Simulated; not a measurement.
# Au(100) / 5 layers LiF / Au(100) under bias, part 2 of 2

Wanted: I(V), the biased transmission and the potential profile of Au(100) / 5 layers LiF / Au(100).

unnamed code; plane-wave DFT, PBE+D3(BJ), PAW files; relaxation of a short slab with its lowest layers held; PAW set soft_1 (the session's first sound run).

So far. Step 2 (Relaxation of a short slab): The largest force component on a free atom ends at 0.021 eV/Å, under the tolerance of 0.03, after 3 steps.

## Step 3: Under bias

Bulk layers are now laid under and over the relaxed middle, so that the leads repeat exactly. The density is solved on a 7×7 mesh with one point along the slab's normal, since vacuum closes the cell; the transmission takes a finer 18×18 mesh, because tunnelling weighs small parts of the zone. The current is taken at 300 K, and the energy step of 0.036 eV resolves that Fermi function; the density is filled with the wider smearing of 0.1 eV, which the coarser mesh needs. The outer part of each lead acts as a reservoir.

This step: plane-wave DFT, PBE, PAW files; density and current solved under bias between two reservoirs (Landauer), middle relaxed in a short slab, bulk layers laid on; PAW set soft_1.

System of this step: Au(100) / 5 layers LiF / Au(100). The cell holds 35 atoms: 25 Au, 5 F and 5 Li. Its edges and angles: a = 2.884 Å, b = 2.884 Å, c = 74.585 Å, α = 90.0°, β = 90.0°, γ = 90.0°. It derives from LiF and Au. Regions: left lead, 13 atoms (13 Au); barrier, 10 atoms (5 F and 5 Li); right lead, 12 atoms (12 Au). Vacuum lies along c.

Input file input.yaml:

```yaml
crystal:
  lattice:
    - [2.8837582304, 0.0, 0.0]
    - [0.0, 2.8837582304, 0.0]
    - [0.0, 0.0, 74.5847011526]
  atoms:
    - { symbol: Au, position: [0.0, 0.0, 0.0938530274] }
    - { symbol: Au, position: [0.5, 0.5, 0.1211927495] }
    - { symbol: Au, position: [0.0, 0.0, 0.1485324715] }
    - { symbol: Au, position: [0.5, 0.5, 0.1758721936] }
    - { symbol: Au, position: [0.0, 0.0, 0.2032119157] }
    - { symbol: Au, position: [0.5, 0.5, 0.2305516377] }
    - { symbol: Au, position: [0.0, 0.0, 0.2578913598] }
    - { symbol: Au, position: [0.5, 0.5, 0.2852310819] }
    - { symbol: Au, position: [0.0, 0.0, 0.3125708039] }
    - { symbol: Au, position: [0.5, 0.5, 0.339910526] }
    - { symbol: Au, position: [0.0, 0.0, 0.3672502481] }
    - { symbol: Au, position: [0.5, 0.5, 0.3951294989] }
    - { symbol: Au, position: [0.0, 0.0, 0.4228006568] }
    - { symbol: F, position: [0.0, 0.0, 0.4607344009] }
    - { symbol: Li, position: [0.5, 0.5, 0.4608503911] }
    - { symbol: F, position: [0.5, 0.5, 0.4874351285] }
    - { symbol: Li, position: [0.0, 0.0, 0.4874119657] }
    - { symbol: F, position: [0.0, 0.0, 0.5140560329] }
    - { symbol: Li, position: [0.5, 0.5, 0.5140570119] }
    - { symbol: F, position: [0.5, 0.5, 0.5406790769] }
    - { symbol: Li, position: [0.0, 0.0, 0.5406978787] }
    - { symbol: F, position: [0.0, 0.0, 0.5673705217] }
    - { symbol: Li, position: [0.5, 0.5, 0.5672628914] }
    - { symbol: Au, position: [0.0, 0.0, 0.6051085333] }
    - { symbol: Au, position: [0.5, 0.5, 0.6327497519] }
    - { symbol: Au, position: [0.0, 0.0, 0.660089474] }
    - { symbol: Au, position: [0.5, 0.5, 0.6874291961] }
    - { symbol: Au, position: [0.0, 0.0, 0.7147689181] }
    - { symbol: Au, position: [0.5, 0.5, 0.7421086402] }
    - { symbol: Au, position: [0.0, 0.0, 0.7694483623] }
    - { symbol: Au, position: [0.5, 0.5, 0.7967880843] }
    - { symbol: Au, position: [0.0, 0.0, 0.8241278064] }
    - { symbol: Au, position: [0.5, 0.5, 0.8514675285] }
    - { symbol: Au, position: [0.0, 0.0, 0.8788072505] }
    - { symbol: Au, position: [0.5, 0.5, 0.9061469726] }
kpoints:
  mp_grid: { grid: [7, 7, 1] }
hamiltonian:
  xc: pbe
  pseudopotentials: { kind: paw, paw: { folder: soft_1 } }
scf:
  occupations: { method: fermi_dirac, width: 0.1 }
  max_iter: 80
output:
  current_voltage:
    leads: [[4, 6], [29, 31]]
    bias: [0.25, 0.5, 1.0]
    kmesh: [18, 18]
    de: 0.036
    electrode_ends: [12, 23]
  write_potential: true
  write_density: true
  volumetric_format: npy
  elf: true
```

Launch:

```sh
$ dft run input.yaml --threads 4 --pin off --max-ram 15360MiB --backend cpu --events-out ev --progress --plain --runs-dir out
```

Numbers of over 12 decimals in the logs are rounded to 6 here.

Log:

```text
[...]
Crystal: 35 atoms, lattice volume = 620.251 Å³
Basis set: ecut = 420 eV, 12077 PW (Γ)
Bands: 315, of which v1, the nominal top of the filled ones, is band 263 counted from 1 (262 counted from 0)
Symmetry: 8 space group operations
[...]
k-points: 10 of 49
[...]
SCF iter   1: F=—  HF=-333870.730201 eV  |F-HF|=—  |Δ(HF+E_count)|=         —  Δρ=7.41e-2  dr2=2.02e2  ethr=3.10e-3  ⟨swp⟩=6.4  Hψ=11811  notcnv=0  defer=106
[...]
SCF iter  12: F=-333858.928436 eV  HF=-333858.928436 eV  |F-HF|=3.81e-8  |Δ(HF+E_count)|=   2.56e-7  Δρ=2.55e-6  dr2=8.08e-8  ethr=1.90e-11  ⟨swp⟩=15.0  Hψ=17992  notcnv=0
SCF 1 converged in 12 iterations: F = -333858.928436 eV  dr2 = 8.08e-8
[...]
bias +0 V, iteration  1: dr2 1.28e-1 eV, mean Fermi level 13.7671 eV
bias +0 V, iteration  2: dr2 7.83e-3 eV, mean Fermi level 13.7636 eV
bias +0 V, iteration  3: dr2 5.47e-4 eV, mean Fermi level 13.7653 eV
bias +0 V, iteration  4: dr2 6.76e-5 eV, mean Fermi level 13.7658 eV
bias +0 V, iteration  5: dr2 9.27e-6 eV, mean Fermi level 13.7658 eV
bias +0 V, iteration  6: dr2 3.32e-7 eV, mean Fermi level 13.7658 eV
bias +0 V, iteration  7: dr2 4.15e-8 eV, mean Fermi level 13.7658 eV
bias +0.25 V, iteration  1: dr2 1.52e1 eV, mean Fermi level 13.7698 eV
bias +0.25 V, iteration  2: dr2 3.51e0 eV, mean Fermi level 13.7646 eV
bias +0.25 V, iteration  3: dr2 8.13e-3 eV, mean Fermi level 13.7626 eV
bias +0.25 V, iteration  4: dr2 3.45e-4 eV, mean Fermi level 13.7624 eV
bias +0.25 V, iteration  5: dr2 7.38e-6 eV, mean Fermi level 13.7625 eV
bias +0.25 V, iteration  6: dr2 9.49e-7 eV, mean Fermi level 13.7625 eV
bias +0.25 V, iteration  7: dr2 1.71e-7 eV, mean Fermi level 13.7625 eV
bias +0.25 V, iteration  8: dr2 1.76e-8 eV, mean Fermi level 13.7625 eV
bias +0.5 V, iteration  1: dr2 1.20e-5 eV, mean Fermi level 13.7597 eV
bias +0.5 V, iteration  2: dr2 2.91e-6 eV, mean Fermi level 13.7592 eV
bias +0.5 V, iteration  3: dr2 2.33e-6 eV, mean Fermi level 13.7592 eV
bias +0.5 V, iteration  4: dr2 1.05e-6 eV, mean Fermi level 13.7592 eV
bias +0.5 V, iteration  5: dr2 1.41e-7 eV, mean Fermi level 13.7592 eV
bias +0.5 V, iteration  6: dr2 2.20e-8 eV, mean Fermi level 13.7592 eV
bias +1 V, iteration  1: dr2 2.58e-5 eV, mean Fermi level 13.7537 eV
bias +1 V, iteration  2: dr2 1.54e-5 eV, mean Fermi level 13.7528 eV
bias +1 V, iteration  3: dr2 1.65e-5 eV, mean Fermi level 13.7526 eV
bias +1 V, iteration  4: dr2 1.43e-5 eV, mean Fermi level 13.7526 eV
bias +1 V, iteration  5: dr2 3.94e-6 eV, mean Fermi level 13.7526 eV
bias +1 V, iteration  6: dr2 1.36e-6 eV, mean Fermi level 13.7526 eV
bias +1 V, iteration  7: dr2 7.64e-7 eV, mean Fermi level 13.7526 eV
bias +1 V, iteration  8: dr2 2.95e-9 eV, mean Fermi level 13.7526 eV
transmission: 264 of 2640 steps passed
transmission: 528 of 2640 steps passed
[...]
transmission: 2860 of 2860 steps passed
[...]
SCF converged after 12 iterations
Free energy (F): -333858.928436 eV
[...]
Internal energy: -333858.726334 eV  (E = F + TS)
E sigma→0 (E₀):  -333858.827385 eV
Entropy (-TS):   -0.202102 eV (-5.774 meV/atom)
Fermi energy:    13.750444 eV
[...]
--- Band table (eV; the first three rows and the last of 10) ---
  k-point 0: bands = [... 259 lower, 12.0070, 12.0122, 12.0428, 12.0428, 12.0611, 12.0611, 12.1240, 12.1240, ... 48 higher]
  k-point 1: bands = [... 259 lower, 11.9513, 11.9608, 12.0600, 12.0676, 12.0754, 12.0995, 12.1049, 12.3095, ... 48 higher]
  k-point 2: bands = [... 259 lower, 11.9555, 11.9589, 11.9964, 12.0016, 12.3279, 12.6937, 13.2229, 13.5847, ... 48 higher]
  k-point 9: bands = [... 259 lower, 15.8865, 16.2004, 16.3772, 16.4230, 16.4525, 16.7548, 16.9791, 17.0605, ... 48 higher]
--- Current–voltage curve ---
  leads      : [4, 6] from 7.00 to 27.39 and [29, 31] from 47.19 to 67.58 Å, reservoirs outside 19.98 and 54.61
  electrodes : end at 31.53 and 45.13 Å
  density    : 356 bands, filled at a thermal energy of 1.000e-1 eV; current at 300 K
  bias (V)   current (A)   every other point   every other energy   edges, levels   drop (V)   electrons moved   misfit (meV)   iterations
        +0      0.0000e0            0.0000e0             0.0000e0        0.0000e0     +0.000            0.00e0           89.9   7
     +0.25    1.8010e-12          1.6151e-12           1.8010e-12      1.4844e-15     +0.248           1.06e-3           89.0   8
      +0.5    3.6021e-12          3.2250e-12           3.6020e-12      1.0886e-11     +0.497           2.12e-3           88.1   6
        +1    7.7914e-12          7.3575e-12           7.7807e-12      8.4596e-15     +0.994           4.25e-3           86.6   8
  At 0 V the conductance is 7.2484e-12 S, 8.7162e7 S/m².
```

Elapsed: 19 min, on 4 threads of Arm Neoverse V1, shared host; peak memory 5.4 GiB.

This run has no spin polarisation although its electron count is odd.

Numbers from this step:

```
free energy                               : -333858.9284 eV
energy at zero smearing                   : -333858.8274 eV
Fermi energy                              : 13.75 eV
conductance at 0 V                        : 87161615 S/m²
conductance at 0 V per cell               : 9.36e-8 G₀
current at 0.25 V                         : 1.80e-12 A
voltage drop at 0.25 V                    : 0.2484 V
current at 0.5 V                          : 3.60e-12 A
voltage drop at 0.5 V                     : 0.4968 V
current at 1 V                            : 7.79e-12 A
voltage drop at 1 V                       : 0.9939 V
cell area                                 : 8.316 Å²
I/V at the lowest positive bias, per cell : 9.30e-8 G₀
```

Cell area 8.316 Å². The current through one cell, I by bias:

```
bias (V)  current through one cell, I (pA)
   0.000                                 0
   0.250                              1.80
   0.500                              3.60
   1.000                              7.79
```

Curves for up to five of the biases; the window between the two Fermi levels is ±V/2. The transmission per spin, zone mean by energy, zero at the mean Fermi level; read off at these points:

```
energy (eV)     0 V  0.25 V   0.5 V     1 V
     -0.792       -       -       -  1.8e-7
     -0.720       -       -       -  1.7e-7
     -0.648       -       -       -  1.6e-7
     -0.540       -       -  1.4e-7  1.3e-7
     -0.468       -       -  1.3e-7  1.5e-7
     -0.396       -  1.2e-7  1.2e-7  1.7e-7
     -0.324       -  1.1e-7  1.1e-7  1.3e-7
     -0.252  1.1e-7  1.1e-7  1.1e-7  1.1e-7
     -0.144  1.0e-7  1.0e-7  9.7e-8  9.9e-8
     -0.072  9.7e-8  9.6e-8  9.4e-8  9.5e-8
      0.000  9.3e-8  9.2e-8  9.2e-8  9.2e-8
      0.072  9.1e-8  9.0e-8  9.0e-8  8.9e-8
      0.144  8.8e-8  8.8e-8  8.7e-8  8.3e-8
      0.252  8.5e-8  8.2e-8  8.4e-8  7.9e-8
      0.324       -  8.2e-8  8.2e-8  7.7e-8
      0.396       -  8.1e-8  7.8e-8  7.5e-8
      0.468       -       -  7.8e-8  7.4e-8
      0.540       -       -  7.3e-8  7.2e-8
      0.648       -       -       -  6.9e-8
      0.720       -       -       -  6.8e-8
      0.792       -       -       -  6.7e-8
```

The open channels of the leads at 0 V, zone mean by energy, zero at the Fermi level:

```
energy (eV)  channels left  channels right
     -0.288          0.892           0.880
     -0.252          0.892           0.892
     -0.216          0.904           0.904
     -0.180          0.904           0.904
     -0.144          0.917           0.917
     -0.108          0.929           0.929
     -0.072          0.929           0.929
     -0.036          0.929           0.929
      0.000          0.941           0.941
      0.036          0.966           0.966
      0.072          0.966           0.966
      0.108          0.966           0.941
      0.144          0.966           0.966
      0.180          0.978           0.978
      0.216          0.991           0.991
      0.252          0.978           0.966
      0.288          0.966           0.966
```

Hartree potential energy less that at 0 V, planar mean against z:

```
z (Å)  0.25 V (eV)  0.5 V (eV)  1 V (eV)
  0.0     -0.00509     -0.0100   -0.0199
  2.5       0.0519       0.104     0.207
  5.0        0.107       0.214     0.427
  7.5        0.121       0.242     0.483
 10.0        0.121       0.243     0.486
 12.5        0.122       0.243     0.487
 15.0        0.122       0.243     0.486
 17.5        0.121       0.242     0.484
 20.0        0.121       0.242     0.485
 22.5        0.122       0.243     0.487
 25.0        0.122       0.243     0.487
 27.5        0.122       0.243     0.486
 30.0        0.121       0.241     0.482
 32.5        0.118       0.236     0.473
 35.0       0.0725       0.145     0.289
 37.5       0.0147      0.0292    0.0579
 40.0      -0.0423     -0.0847    -0.170
 42.5      -0.0937      -0.187    -0.375
 45.0       -0.127      -0.254    -0.509
 47.5       -0.128      -0.256    -0.511
 50.0       -0.128      -0.257    -0.513
 52.5       -0.128      -0.255    -0.511
 55.0       -0.127      -0.253    -0.507
 57.5       -0.127      -0.253    -0.506
 60.0       -0.128      -0.256    -0.513
 62.5       -0.129      -0.258    -0.516
 65.0       -0.127      -0.255    -0.512
 67.5       -0.127      -0.255    -0.510
 70.0       -0.108      -0.215    -0.429
 72.5      -0.0525      -0.105    -0.209
```

Electrostatic potential energy in the ca plane at fractional y = 0.000, with atoms of Au and F and Li within 0.2 Å of it. With pseudopotentials it is smooth inside the atoms' cores, unlike the true potential.

Ten even steps from '0' (-35 eV) to '9' (18 eV), each cell a mean:
```
99997200038999995000279983128973369830289633
99998621369999997312589998679987789986799877
99999876789999999767899999999999999999999999
99999999999999999999999999999999999999999999
99999988899999999888999999999999999999999999
99999743579999998544699999899998899998999988
99998400148999996100379995249975579952499755
99997200038999984000169982017962158720179622
```
Columns run along c (16.0 Å, from fractional 0.33 to 0.55 of the cell; values clipped at the 3rd and 97th percentile), rows up along a (2.9 Å). Atoms in or near the plane, at fractional coordinates: Au at (0.37, 0.00), Au at (0.42, 0.00), F at (0.46, 0.00), Li at (0.49, 0.00), F at (0.51, 0.00), Li at (0.54, 0.00).

Valence density in the ca plane at fractional y = 0.000, with atoms of Au and F and Li within 0.2 Å of it. It is the smooth field of the valence electrons, not physical close to the nuclei.

Values in e/Å³, 5 rows by 16 columns, each cell a mean:
```
 2  1  4  2  2  1  4  2  1  8  2  0  0  7  3  0
 0  0  0  0  0  0  0  0  0  1  0  0  0  1  0  0
 0  0  0  0  0  0  0  0  0  0  0  0  0  0  0  0
 0  0  1  0  0  0  1  0  0  2  1  0  0  2  1  0
 3  1  6  3  3  1  6  2  1 10  3  0  1 10  4  0
```
Columns run along c (16.0 Å, from fractional 0.48 to 0.69 of the cell), rows up along a (2.9 Å). Atoms in or near the plane, at fractional coordinates: Li at (0.49, 0.00), F at (0.51, 0.00), Li at (0.54, 0.00), F at (0.57, 0.00), Au at (0.61, 0.00), Au at (0.66, 0.00).

ELF in the ca plane at fractional y = 0.000, with atoms of Au and F and Li within 0.2 Å of it. It is the smooth field of the valence electrons, not physical close to the nuclei.

Ten even steps from '0' (0.15 × 1e-1) to '9' (9.59 × 1e-1), each cell a mean:
```
05830687784068306877730245754311112456653111
00100378762000004787610234543211112345432111
00000034420000001344200123322111111223322111
00000000000000000000000122221111111122221112
00000012210000000122100122222111111222221111
00000257641000002576410234432211111234432111
02410588873034105888720245654211112355543111
07950685684089417756730356865311012458753110
```
Columns run along c (16.0 Å, from fractional 0.48 to 0.69 of the cell), rows up along a (2.9 Å). Atoms in or near the plane, at fractional coordinates: Li at (0.49, 0.00), F at (0.51, 0.00), Li at (0.54, 0.00), F at (0.57, 0.00), Au at (0.61, 0.00), Au at (0.66, 0.00).

The biased cycles converged, and the potential of a lead differs from one period to the next by at most 90 meV, more than the few hundredths of an eV wanted.

By hand: at 1 V the transmission averages 1.0e-7 per spin between −V/2 and V/2, so I ≈ G0 T V = 7.748×10⁻⁵ S × 1.0e-7 × 1 V = 7.8e-12 A, against 7.8e-12 A from the program's sum.

## Step 4: Slope of the curve

This step: plane-wave DFT, PBE, PAW files; density and current solved under bias between two reservoirs (Landauer), differences of the sweep; PAW set soft_1.

The dI/dV by differences by bias:

```
bias (V)  dI/dV by differences (G0 a cell)
   0.125                            9.3e-8
   0.375                            9.3e-8
   0.750                            1.1e-7
```

## Step 5: Results

```
conductance at 0 V        : 8.7e7 S/m²
current density at 0.25 V : 21657300 A/m²
current density at 0.5 V  : 43315000 A/m²
current density at 1 V    : 93690600 A/m²
voltage drop at 1 V       : 0.994 V
```

What this shows: The junction passes 9.4e7 A/m² at 1 V and has a conductance of 8.7e7 S/m² at 0 V. With 9.4e-8 G0 per surface cell the junction is in the tunnelling regime. 99.4 % of the bias falls between the cuts in the two leads at 1 V, the rest at the reservoirs. I/V changes by a factor of 1.1 from 0.25 to 1 V: the curve is close to ohmic. The leads' potential fails to repeat by up to 90 meV, more than the few hundredths of an eV wanted. The program's estimate of what unresolved edges and levels may hide is 3.0 times the current at worst; it passes a fifth at 0.5 V, so those currents, and ratios taken from them, are uncertain by as much. On every other k-point the current differs by up to 10 % (at 0.5 V), so the mesh isn't converged. A semilocal functional makes the barrier's gap too small, which is expected to leave the current too high. Spin-orbit coupling is left out, which matters for Au. The LiF is strained by 1.3 % in plane.

[Logs are printed without paths, hosts, clocks, repeated set-up lines and the standing remarks that a program may print on its own settings, such as how far it seeks lower states.]

[Hosts, paths, dates, database ids (printed as entryN), source tags and the programs' standing remarks are cut or masked in the printed files.]
